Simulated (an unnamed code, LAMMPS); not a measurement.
# Hybrid functionals on liquid Na2CO3 at 1140 K (108 atoms), part 3 of 3

Wanted: a ladder of functionals for liquid Na2CO3 at 1140 K (108 atoms) at one geometry.

unnamed code; Kohn-Sham DFT, PBE, PAW (set soft_2), plane waves.

The cell: 18 C, 54 O and 36 Na. The starting topology of bonds comes from the classical model. Only the Γ point is sampled, in a cell whose shortest periodic width is 12 Å.

So far. Step 6 (Functional LDA): Forces differ from the reference by 324 meV/Å r.m.s., 11 % of their size; the pressure by -4.8 GPa and the gap by -0.15 eV. Step 7 (Functional PBE0): Forces differ from the reference by 425 meV/Å r.m.s., 15 % of their size; the pressure by -3.0 GPa and the gap by +2.4 eV.

## Step 8: Functional PBEsol

PBEsol restores the gradient expansion of exchange for slowly varying densities and usually gives shorter bonds in solids than PBE.

This step: Kohn-Sham DFT, PBEsol, PAW (set soft_2), plane waves (unnamed code).

Contents of input.yaml:

```yaml
crystal:
  lattice:
    - [11.71575, 0.0, 0.0]
    - [0.0, 11.71575, 0.0]
    - [0.0, 0.0, 11.71575]
  atoms:
    [... the 108 atom lines of step 3 ...]
kpoints:
  mp_grid: { grid: [1, 1, 1] }
hamiltonian:
  xc: pbesol
scf:
  occupations: { method: fixed }
output:
  forces: true
  stress: true
  populations: true
  dos:
    method: { smearing: { sigma: 0.08 } }
    de: 0.1
    projected: { site_lists: { C: [C], Na: [Na], O: [O] } }
  eigenvalues: true
```

Started as:

```sh
> dft run input.yaml --threads 6 --pin off --max-ram 102400MiB --backend cuda --events-out ev --progress --plain --runs-dir out
```

Numbers of over 12 decimals in the logs are rounded to 6 here.

Output:

```text
[...]
GPU FFT provider: cuFFT
GPU libraries: cuBLAS 13.8.2, cuFFT 12.4.0, cuSOLVER 12.3.4
Crystal: 108 atoms, lattice volume = 1608.090 Å³
Basis set: ecut = 420 eV, 31439 PW (Γ), exchange–correlation on 160×160×160 points (8 copies of the dense FFT grid, shifted against one another)
Bands: 468, of which v1, the nominal top of the filled ones, is band 360 counted from 1 (359 counted from 0)
Symmetry: 1 space group operations
[...]
k-points: 1
[...]
GPU buffer pool allocated for 512000 grid points (all kernels)
[...]
SCF iter   1: F=—  HF=-87876.871186 eV  |F-HF|=—  |Δ(HF+E_count)|=         —  Δρ=7.51e-3  dr2=7.78e-1  ethr=1.77e-3  ⟨swp⟩=5.0  Hψ=1579  notcnv=0  defer=106
[...]
SCF iter  10: F=—  HF=-87876.668462 eV  |F-HF|=—  |Δ(HF+E_count)|=   1.62e-6  Δρ=3.99e-6  dr2=2.67e-7  ethr=1.72e-10  ⟨swp⟩=2.0  Hψ=690  notcnv=0  defer=104
SCF iter  11: F=-87876.668462 eV  HF=-87876.668462 eV  |F-HF|=5.72e-8  |Δ(HF+E_count)|=   3.52e-7  Δρ=1.40e-6  dr2=3.70e-8  ethr=1.39e-11  ⟨swp⟩=14.0  Hψ=2795  notcnv=0
SCF 1 converged in 11 iterations: F = -87876.668462 eV  dr2 = 3.70e-8
[...]
SCF converged after 11 iterations
Free energy (F): -87876.668462 eV
[...]
Internal energy: -87876.668462 eV  (E = F + TS)
E sigma→0 (E₀):  -87876.668462 eV
Fermi energy:    3.156952 eV
[...]
Σ components = -87876.668462   (vs F -87876.668462, Δ=0.00e0)
--- Forces (eV/Å), atoms counted from 1 ---
  atom   1  C     12.36682503     0.67859137    -4.10963248
  atom   2  O     -2.35203532    -2.63943250     0.33586268
  atom   3  O     -8.38638157     1.11933302     1.58604229
  atom   4  O     -1.41067148     0.63404044     2.37198526
[...]
atom 108  Na     0.43160952     0.04950472    -0.39468796
  max |Σ_I F_I| component: 1.29e-4 eV/Å
--- Stress (GPa, compression-positive) ---
        4.994730       1.441209      -0.081056
        1.441210       3.275120      -2.045653
       -0.081056      -2.045653       5.698452
  P = ⅓ Tr σ = 4.6561 GPa (46.561 kbar)
--- Band table (eV) ---
[...]
--- Löwdin populations: 108 sites ---
  site symbol       q [e]
     0      C      3.3518
     1      O      6.7117
     2      O      6.5419
[...]
107     Na      8.2082
  spilling = 0.007123 (of n_electrons = 720.000000)
```

The job ended after 3.3 s (1 × NVIDIA H100 80GB HBM3 with 6 threads of AMD EPYC 7R13 (Zen 3), shared host; peak memory 1.2 GiB).

That memory is the host's; the program planned up to 4.7 GiB on the GPU.

Forces differ from the reference by 119 meV/Å r.m.s., 4.2 % of their size; the pressure by -1.7 GPa and the gap by +0.016 eV.

## Step 9: Functional B3LYP

B3LYP mixes in a fifth of exact exchange at all ranges, with LYP correlation.

This step: Kohn-Sham DFT, B3LYP, PAW (set soft_2), plane waves (unnamed code).

Changes to input.yaml since step 8:

```diff
@@ -10,3 +10,3 @@
 hamiltonian:
-  xc: pbesol
+  xc: b3lyp
 scf:
```

Output:

```text
[...]
GPU FFT provider: cuFFT
GPU libraries: cuBLAS 13.8.2, cuFFT 12.4.0, cuSOLVER 12.3.4
Crystal: 108 atoms, lattice volume = 1608.090 Å³
Basis set: ecut = 420 eV, 31439 PW (Γ), exchange–correlation on 160×160×160 points (8 copies of the dense FFT grid, shifted against one another)
Bands: 468, of which v1, the nominal top of the filled ones, is band 360 counted from 1 (359 counted from 0)
Symmetry: 1 space group operations
[...]
k-points: 1
[...]
GPU buffer pool allocated for 512000 grid points (all kernels)
[...]
SCF iter   1: F=—  HF=-88921.863197 eV  |F-HF|=—  |Δ(HF+E_count)|=         —  Δρ=1.04e-2  dr2=1.25e0  ethr=1.77e-3  ⟨swp⟩=10.0  Hψ=2718  notcnv=0  reapply=1
[...]
SCF iter   5: F=—  HF=-88921.479334 eV  |F-HF|=—  |Δ(HF+E_count)|=   3.96e-3  Δρ=1.87e-4  dr2=3.44e-4  ethr=2.87e-6  ⟨swp⟩=4.0  Hψ=1194  notcnv=0
SCF iter   6: F=-88921.479458 eV  HF=-88921.479492 eV  |F-HF|=3.40e-5  |Δ(HF+E_count)|=   1.57e-4  Δρ=9.52e-5  dr2=1.07e-4  ethr=4.78e-8  ⟨swp⟩=4.0  Hψ=1374  notcnv=0
SCF 1 stopped early in 6 iterations: F = -88921.479458 eV  dr2 = 1.07e-4
[...]
GPU FFT provider: cuFFT
GPU libraries: cuBLAS 13.8.2, cuFFT 12.4.0, cuSOLVER 12.3.4
[...]
GPU buffer pool allocated for 512000 grid points (all kernels)
[...]
Frozen-core exchange: fock
SCF iter   1: F=—  HF=-88946.710835 eV  |F-HF|=—  |Δ(HF+E_count)|=         —  Δρ=7.09e-3  dr2=6.59e-1  ethr=1.49e-7  ⟨swp⟩=10.0  Hψ=3348  notcnv=0  reapply=1
[...]
SCF iter   6: F=—  HF=-88946.613428 eV  |F-HF|=—  |Δ(HF+E_count)|=   3.06e-3  Δρ=2.66e-4  dr2=1.05e-3  ethr=8.63e-8  ⟨swp⟩=5.0  Hψ=1401  notcnv=0
SCF iter   7: F=-88946.613124 eV  HF=-88946.613135 eV  |F-HF|=1.15e-5  |Δ(HF+E_count)|=   2.93e-4  Δρ=4.59e-5  dr2=2.40e-5  ethr=8.63e-8  ⟨swp⟩=4.0  Hψ=1324  notcnv=0
SCF 2 stopped early in 7 iterations: F = -88946.613124 eV  dr2 = 2.40e-5
[...]
hybrid outer 1: dexx = +1.560e-1 eV, tail = 1.89e-4 eV
GPU FFT provider: cuFFT
GPU libraries: cuBLAS 13.8.2, cuFFT 12.4.0, cuSOLVER 12.3.4
GPU buffer pool allocated for 512000 grid points (all kernels)
[...]
Frozen-core exchange: fock
SCF iter   1: F=—  HF=-88946.612091 eV  |F-HF|=—  |Δ(HF+E_count)|=         —  Δρ=5.76e-5  dr2=3.11e-5  ethr=1.31e-7  ⟨swp⟩=6.0  Hψ=1196  notcnv=0
[...]
SCF iter   5: F=-88946.612084 eV  HF=-88946.612084 eV  |F-HF|=6.40e-10  |Δ(HF+E_count)|=   4.21e-8  Δρ=1.21e-6  dr2=1.21e-8  ethr=2.27e-11  ⟨swp⟩=4.0  Hψ=1162  notcnv=0
SCF 3 converged in 5 iterations: F = -88946.612084 eV  dr2 = 1.21e-8
[...]
Free energy (F): -88946.612084 eV
Frozen-core exchange: fock
[...]
Internal energy: -88946.612084 eV  (E = F + TS)
E sigma→0 (E₀):  -88946.612084 eV
Fermi energy:    1.833335 eV
[...]
Σ components = -88946.612084   (vs F -88946.612084, Δ=0.00e0)
--- Forces (eV/Å), atoms counted from 1 ---
  atom   1  C     12.43851371     1.07743657    -4.46302185
  atom   2  O     -2.64443688    -2.54341354     0.57266953
  atom   3  O     -7.79466146     0.83997463     1.68193340
  atom   4  O     -1.88575167     0.40007687     2.40576479
[...]
atom 108  Na     0.45637314     0.04117901    -0.39331694
  max |Σ_I F_I| component: 9.37e-4 eV/Å
--- Stress (GPa, compression-positive) ---
        4.535348       1.351637       0.196289
        1.351635       3.015613      -2.129834
        0.196290      -2.129834       5.103098
  P = ⅓ Tr σ = 4.2180 GPa (42.180 kbar)
--- Band table (eV) ---
[...]
--- Löwdin populations: 108 sites ---
  site symbol       q [e]
     0      C      3.2827
     1      O      6.7512
     2      O      6.5754
[...]
107     Na      8.1922
  spilling = 0.007045 (of n_electrons = 720.000000)
```

It took 43 s on 1 × NVIDIA H100 80GB HBM3 with 6 threads; peak memory 4.4 GiB.

That memory is the host's; the program planned up to 5.3 GiB on the GPU.

Forces differ from the reference by 323 meV/Å r.m.s., 11 % of their size; the pressure by -2.1 GPa and the gap by +1.9 eV.

## Step 10: The ladder side by side

Differences are against the plane-wave reference (Kohn-Sham DFT, PBE, PAW (set soft_2), plane waves), whose r.m.s. force component is 2.84 eV/Å. Times are for 1 × NVIDIA H100 80GB HBM3 with 6 threads of AMD EPYC 7R13 (Zen 3), shared host. The reference's time includes grids, which some other runs skip.

| run | Δ force, r.m.s. (meV/Å) | share of r.m.s. force (%) | Δ pressure (GPa) | Δ gap (eV) | cycles | time | host memory (GiB) | planned on the GPU (GiB) |
| --- | --- | --- | --- | --- | --- | --- | --- | --- |
| reference | - | - | - | - | 10 | 3.8 s | 1.2 | 4.7 |
| functional HSE06 | 423 | 14.9 | -2.99 | 1.60 | 19 | 47 s | 4.4 | 5.3 |
| functional r2SCAN (500 eV) | 225 | 7.95 | -2.63 | 0.540 | 11 | 4.4 s | 1.5 | 5.5 |
| functional LDA | 324 | 11.4 | -4.75 | -0.151 | 11 | 3.4 s | 1.1 | 4.7 |
| functional PBE0 | 425 | 15.0 | -3.03 | 2.37 | 21 | 41 s | 4.4 | 5.3 |
| functional PBEsol | 119 | 4.19 | -1.66 | 0.016 | 11 | 3.3 s | 1.2 | 4.7 |
| functional B3LYP | 323 | 11.4 | -2.10 | 1.89 | 18 | 43 s | 4.4 | 5.3 |

## Step 11: The reference in detail

The comparisons rest on this run, so its electronic structure is set out here.

Length of the force by element:

| element | coordination | atoms | mean length of the force (eV/Å) | spread | least | most |
| --- | --- | --- | --- | --- | --- | --- |
| C | all | 18 | 5.10 | 2.91 | 0.617 | 13.0 |
| Na | all | 36 | 0.671 | 0.301 | 0.140 | 1.75 |
| O | all | 54 | 4.86 | 3.57 | 0.255 | 16.8 |

Löwdin charges by element (they lack the spilled electrons, 0.047 e an atom on average):

| element | coordination | atoms | mean charge (e) | spread | least | most |
| --- | --- | --- | --- | --- | --- | --- |
| C | all | 18 | 0.645 | 0.0253 | 0.593 | 0.688 |
| Na | all | 36 | 0.788 | 0.019 | 0.759 | 0.837 |
| O | all | 54 | -0.647 | 0.041 | -0.723 | -0.538 |

Density of states as counts of states in windows of 1 eV (from the Fermi level), total and the larger projections:

| from (eV) | to (eV) | total | O p | Na s | C p | O s |
| --- | --- | --- | --- | --- | --- | --- |
| -14 | -10 | 0.0 | 0.0 | 0.0 | 0.0 | 0.0 |
| -10 | -9 | 7.6 | 4.2 | 0.3 | 0.1 | 2.1 |
| -9 | -8 | 25.7 | 14.7 | 0.9 | 2.1 | 5.9 |
| -8 | -7 | 54.9 | 34.0 | 1.1 | 11.0 | 7.2 |
| -7 | -6 | 50.4 | 32.4 | 0.6 | 10.2 | 6.3 |
| -6 | -5 | 5.4 | 3.6 | 0.1 | 0.9 | 0.8 |
| -5 | -4 | 4.5 | 4.2 | 0.2 | 0.0 | 0.0 |
| -4 | -3 | 51.3 | 48.7 | 1.5 | 0.2 | 0.2 |
| -3 | -2 | 67.4 | 64.8 | 1.2 | 0.2 | 0.2 |
| -2 | -1 | 30.9 | 30.0 | 0.3 | 0.1 | 0.1 |
| -1 | 0 | 25.5 | 25.0 | 0.1 | 0.0 | 0.0 |
| 0 | 1 | 0.4 | 0.4 | 0.0 | 0.0 | 0.0 |
| 1 | 2 | 2.0 | 0.1 | 1.5 | 0.0 | 0.3 |
| 2 | 3 | 10.9 | 1.5 | 6.4 | 1.2 | 0.8 |
| 3 | 4 | 24.3 | 5.2 | 10.1 | 5.0 | 0.9 |
| 4 | 5 | 26.9 | 5.6 | 10.7 | 5.4 | 0.8 |

The curve was stored every 0.100 eV, coarse against its broadening of 0.08 eV, so these counts are rough.

With fixed occupations the program's Fermi level is the highest filled level; weight inside the gap is the broadening of levels at its edges.

Between -26 and -14 eV lie 324 more states.

The stored curve holds about 648 of the 720 electrons; the rest, give or take the few that broadening carries across the Fermi level, lie in deeper levels below its range.

The levels nearest the highest filled one (over half full), pooled over k-points and spins:

| level less the highest filled one (eV) | occupation |
| --- | --- |
| -0.393 | 2 |
| -0.39 | 2 |
| -0.243 | 2 |
| -0.238 | 2 |
| -0.162 | 2 |
| 0 | 2 |
| 1.36 | 0 |
| 2.19 | 0 |
| 2.45 | 0 |
| 2.60 | 0 |
| 2.74 | 0 |
| 2.88 | 0 |

Electrostatic potential energy in the ac plane at fractional y = 0.168, with atoms of O and C and Na within 0.2 Å of it. With pseudopotentials it is smooth inside the atoms' cores, unlike the true potential.

Values in eV, 13 rows by 16 columns, each cell a mean:
```
 -9 -32 -20 -10  -5   7   6   5   5   2  -3   1   3   1   0   4
  3 -25 -37 -30 -23   5   5   5   5   5   5   4   2 -15 -35  -5
  0 -36 -13   5   4   2   4   6   7   6   5   5   3  -7 -21  -1
  6   4   7   6   3  -1   3   7   7   6   5   5   6   4   4   5
  5   6   7   6   5   5   7   8   7   5   3   4   5   4   5   5
  5   6   6   5   4   6   8   8   6  -9 -27  -3   5   5   4   4
  6   7   6   2  -4   2   7   8   6  -8 -25  -2   3  -1  -2   3
  6   7   7   4   2   4   7   8   7   5   4   5   3 -25 -37   0
  7   8   7   7   6   6   6   7   6   4   3   6   5  -4  -7   5
  6   7   3   3   6   6   5   5   5  -7 -17   2   6   5   4   6
  4   1 -31 -22   4   5  -1  -1   5   1  -3   4   6   3 -13 -12
  2   3 -11  -7   5   6  -2 -37 -10   5   2   4   5   1 -27 -27
 -7 -17   3   5   6   7   7  -5   2  -1 -14  -1   4   3   1   2
```
Columns run along a (11.7 Å; values clipped at the 3rd and 97th percentile), rows up along c (11.7 Å). Atoms in or near the plane, at fractional coordinates: O at (0.47, 0.10), C at (0.14, 0.90), O at (0.24, 0.90), O at (0.09, 0.81), O at (0.07, 0.99), Na at (0.64, 0.53), Na at (0.93, 0.13), Na at (0.88, 0.41), Na at (0.89, 0.85), Na at (0.17, 0.17).

Valence density in the ac plane at fractional y = 0.168, with atoms of O and C and Na within 0.2 Å of it. It is the smooth field of the valence electrons, not physical close to the nuclei.

Values in units of 1e0 e/Å³, 13 rows by 16 columns, each cell a mean:
```
1.7 3.3 1.2 1.5 1.3 0.1 0.0 0.0 0.0 0.1 0.3 0.1 0.0 0.0 0.1 0.1
0.3 1.9 1.9 3.6 3.1 0.2 0.0 0.0 0.0 0.0 0.0 0.0 0.0 2.1 9.0 0.7
0.8 4.9 1.9 0.3 0.2 0.1 0.0 0.0 0.0 0.0 0.0 0.0 0.0 0.9 3.8 0.3
0.1 0.4 0.2 0.0 0.0 0.2 0.1 0.0 0.0 0.0 0.0 0.0 0.1 0.1 0.1 0.0
0.0 0.0 0.0 0.0 0.0 0.0 0.0 0.1 0.0 0.0 0.0 0.0 0.2 0.5 0.1 0.0
0.0 0.0 0.0 0.0 0.1 0.0 0.1 0.1 0.0 1.4 5.9 0.4 0.1 0.1 0.1 0.0
0.0 0.0 0.0 0.1 0.4 0.1 0.1 0.1 0.1 1.3 5.4 0.4 0.0 0.2 0.3 0.0
0.0 0.0 0.0 0.0 0.1 0.0 0.0 0.0 0.0 0.0 0.1 0.0 0.1 4.9 9.1 0.2
0.3 0.1 0.0 0.0 0.0 0.0 0.0 0.0 0.0 0.0 0.1 0.1 0.0 0.6 1.1 0.2
0.4 0.2 0.1 0.1 0.0 0.0 0.1 0.1 0.0 0.8 2.0 0.1 0.0 0.0 0.0 0.1
0.1 0.2 7.0 4.1 0.1 0.2 0.4 0.6 0.2 0.2 0.4 0.0 0.0 0.0 2.1 2.2
0.1 0.1 1.7 1.0 0.1 0.1 0.8 4.6 1.9 0.1 0.1 0.0 0.0 0.1 5.8 5.8
1.3 2.5 0.3 0.1 0.0 0.0 0.2 1.2 0.5 0.3 1.4 0.2 0.0 0.0 0.1 0.1
```
Columns run along a (11.7 Å), rows up along c (11.7 Å). Atoms in or near the plane, at fractional coordinates: O at (0.47, 0.10), C at (0.14, 0.90), O at (0.24, 0.90), O at (0.09, 0.81), O at (0.07, 0.99), Na at (0.64, 0.53), Na at (0.93, 0.13), Na at (0.88, 0.41), Na at (0.89, 0.85), Na at (0.17, 0.17).

Mean Löwdin charges: C +0.65, Na +0.79, O -0.65 e (they miss 0.70 % of the electrons, so they add up to more than the cell's charge). The largest share in the top eV of filled states is O p (99 % of the projected weight), and in the lowest eV of empty states Na s (73 % of the projected weight).

## Step 12: Structure statistics

These statistics describe the geometry on which the runs were made.

Density 1.97 g/cm³, 14.89 Å³ an atom.

g(r), total and by pair (bins of 0.2 Å):

| r (Å) | total | O-O | O-Na | O-C | Na-Na | Na-C | C-C |
| --- | --- | --- | --- | --- | --- | --- | --- |
| 1.10 | 0.56 | 0.00 | 0.00 | 3.38 | 0.00 | 0.00 | 0.00 |
| 1.30 | 3.08 | 0.00 | 0.00 | 18.50 | 0.00 | 0.00 | 0.00 |
| 1.50 | 0.05 | 0.00 | 0.00 | 0.32 | 0.00 | 0.00 | 0.00 |
| 1.70 | 0.00 | 0.00 | 0.00 | 0.00 | 0.00 | 0.00 | 0.00 |
| 1.90 | 0.08 | 0.34 | 0.00 | 0.00 | 0.00 | 0.00 | 0.00 |
| 2.10 | 0.79 | 2.58 | 0.43 | 0.00 | 0.00 | 0.00 | 0.00 |
| 2.30 | 1.36 | 1.97 | 2.57 | 0.00 | 0.00 | 0.18 | 0.00 |
| 2.50 | 1.14 | 0.15 | 3.11 | 0.00 | 0.00 | 0.61 | 0.00 |
| 2.70 | 0.98 | 0.12 | 2.01 | 0.10 | 0.42 | 2.01 | 0.00 |
| 2.90 | 1.12 | 0.58 | 1.46 | 0.00 | 0.69 | 3.73 | 0.00 |
| 3.10 | 0.78 | 0.27 | 0.92 | 0.07 | 1.03 | 2.47 | 0.00 |
| 3.30 | 0.78 | 0.81 | 0.58 | 0.42 | 1.52 | 1.36 | 0.00 |
| 3.50 | 1.12 | 1.15 | 0.78 | 0.52 | 2.20 | 2.19 | 0.00 |
| 3.70 | 0.88 | 1.00 | 0.80 | 0.82 | 0.79 | 1.16 | 0.28 |
| 3.90 | 0.94 | 0.87 | 0.92 | 1.00 | 0.98 | 1.04 | 0.78 |
| 4.10 | 1.14 | 1.04 | 1.13 | 1.48 | 1.47 | 0.53 | 1.15 |
| 4.30 | 1.00 | 1.40 | 0.75 | 1.28 | 0.96 | 0.27 | 1.91 |
| 4.50 | 0.98 | 0.90 | 0.94 | 1.49 | 0.97 | 0.34 | 1.77 |
| 4.70 | 1.08 | 1.23 | 0.86 | 1.96 | 0.98 | 0.18 | 1.25 |
| 4.90 | 1.09 | 1.48 | 0.82 | 1.40 | 0.95 | 0.62 | 1.63 |
| 5.10 | 0.97 | 1.01 | 0.90 | 1.09 | 0.91 | 0.50 | 2.75 |
| 5.30 | 1.08 | 1.36 | 0.97 | 1.20 | 0.99 | 0.63 | 1.40 |
| 5.50 | 1.02 | 1.15 | 0.87 | 1.15 | 1.08 | 0.81 | 1.30 |
| 5.70 | 0.98 | 0.80 | 1.04 | 0.98 | 0.92 | 1.22 | 1.34 |

Bonds by pair of elements; cutoffs follow the first minimum of g(r), held within bounds set by covalent radii, and pairs that aren't listed don't count as bonded:

| pair A-B | cutoff (Å) | bonds | mean length (Å) | spread (Å) | shortest (Å) | B about A | A about B |
| --- | --- | --- | --- | --- | --- | --- | --- |
| O-Na | 3.09 | 200 | 2.60 | 0.24 | 2.11 | 3.70 | 5.56 |
| O-C | 1.73 | 54 | 1.27 | 0.06 | 1.13 | 1 | 3 |

The cutoff for O-Na falls short of the minimum of g(r), so counts run low and odd coordinations can be artefacts.

How many atoms have how many bonded neighbours:

| element | mean | 3 | 4 | 5 | 6 | 7 |
| --- | --- | --- | --- | --- | --- | --- |
| C | 3 | 18 | 0 | 0 | 0 | 0 |
| Na | 5.56 | 0 | 4 | 12 | 16 | 4 |
| O | 4.70 | 2 | 19 | 26 | 7 | 0 |

First main peaks of g(r), for some of the pairs, lie near 2.2 Å (O-O), 2.5 Å (O-Na), 1.3 Å (O-C), 3.4 Å (Na-Na) and 2.9 Å (Na-C).

The surroundings of O72, which bears the longest force, nearest first, numbered as they follow in the input and with coordinates relative to it.

| atom | x | y | z | distance (Å) | bonds | Löwdin charge (e) | Fx | Fy | Fz (eV/Å) |
| --- | --- | --- | --- | --- | --- | --- | --- | --- | --- |
| O72 | 0.00 | 0.00 | 0.00 | 0.00 | 4 | -0.54 | -6.77 | -6.85 | 13.75 |
| C69 | 0.51 | 0.15 | -1.00 | 1.13 | 3 | 0.69 | 7.22 | 6.92 | -5.38 |
| O71 | 0.05 | 1.13 | -1.60 | 1.96 | 4 | -0.68 | -5.52 | 4.15 | -7.81 |
| O70 | 1.79 | 0.27 | -1.11 | 2.13 | 5 | -0.69 | 4.87 | -3.88 | -0.32 |
| Na104 | -1.38 | 0.56 | 2.00 | 2.49 | 5 | 0.77 | 0.25 | -0.11 | -0.33 |
| Na85 | 1.57 | -1.76 | 0.96 | 2.54 | 6 | 0.78 | 0.13 | -0.12 | 0.11 |
| Na101 | -1.70 | 2.00 | -0.24 | 2.63 | 6 | 0.77 | 0.28 | 0.23 | -0.72 |
| Na76 | -1.75 | -2.23 | 1.34 | 3.13 | 6 | 0.80 | -0.25 | -0.44 | -0.01 |
| O15 | -0.05 | -1.31 | 2.85 | 3.13 | 5 | -0.67 | 1.58 | -1.97 | 0.74 |
| O56 | -3.13 | 0.27 | -0.63 | 3.20 | 5 | -0.65 | 0.72 | 2.38 | -3.31 |
| Na92 | 2.92 | 1.20 | 0.68 | 3.23 | 5 | 0.79 | 0.41 | -0.06 | 0.23 |
| O43 | -0.23 | -3.24 | -0.35 | 3.27 | 5 | -0.67 | 7.15 | 0.42 | 7.61 |

The column of bonds counts only the pairs O-Na within 3.09 Å, O-C within 1.73 Å; other neighbours, such as metal atoms beside each other in a compound, aren't counted, and periodic images can show an atom twice.

## Step 13: Results

```yaml
free_energy_per_atom: -821.1986 eV/atom
pressure: 6.32 GPa
r_m_s_force_component: 2.835 eV/Å
spacing_of_highest_filled_and_lowest_empty_level: 1.358 eV
wall_time_of_the_7_dft_runs: 2.4 min
```

What this shows: In order of size, the gap is 1.21 eV (LDA), 1.36 eV (PBE), 1.37 eV (PBEsol), 1.90 eV (r2SCAN), 2.96 eV (HSE06), 3.25 eV (B3LYP) and 3.73 eV (PBE0). Among the changes of functional, dispersion, potentials or spin set against this reference, functional PBE0 moves the forces most, by 425 meV/Å r.m.s. (15 %). The gap changes by +1.60 eV with HSE06.

Between filled and empty levels lie 1.36 eV (at Γ alone); a semilocal functional tends to put such gaps too low. In a disordered cell it changes from sample to sample and from frame to frame.

What to keep in mind: The force components of 2.8 eV/Å r.m.s. hold both thermal displacement and the mismatch between the potential that made the cell and DFT. The pressure of 6.3 GPa is that of one thermal frame, in which the classical model's bond lengths enter as well as the volume, without the kinetic term.

[Logs are printed without paths, hosts, clocks, repeated set-up lines and the standing remarks that a program may print on its own settings, such as how far it seeks lower states.]

[Hosts, paths, dates, database ids (printed as entryN), source tags and the programs' standing remarks are cut or masked in the printed files.]
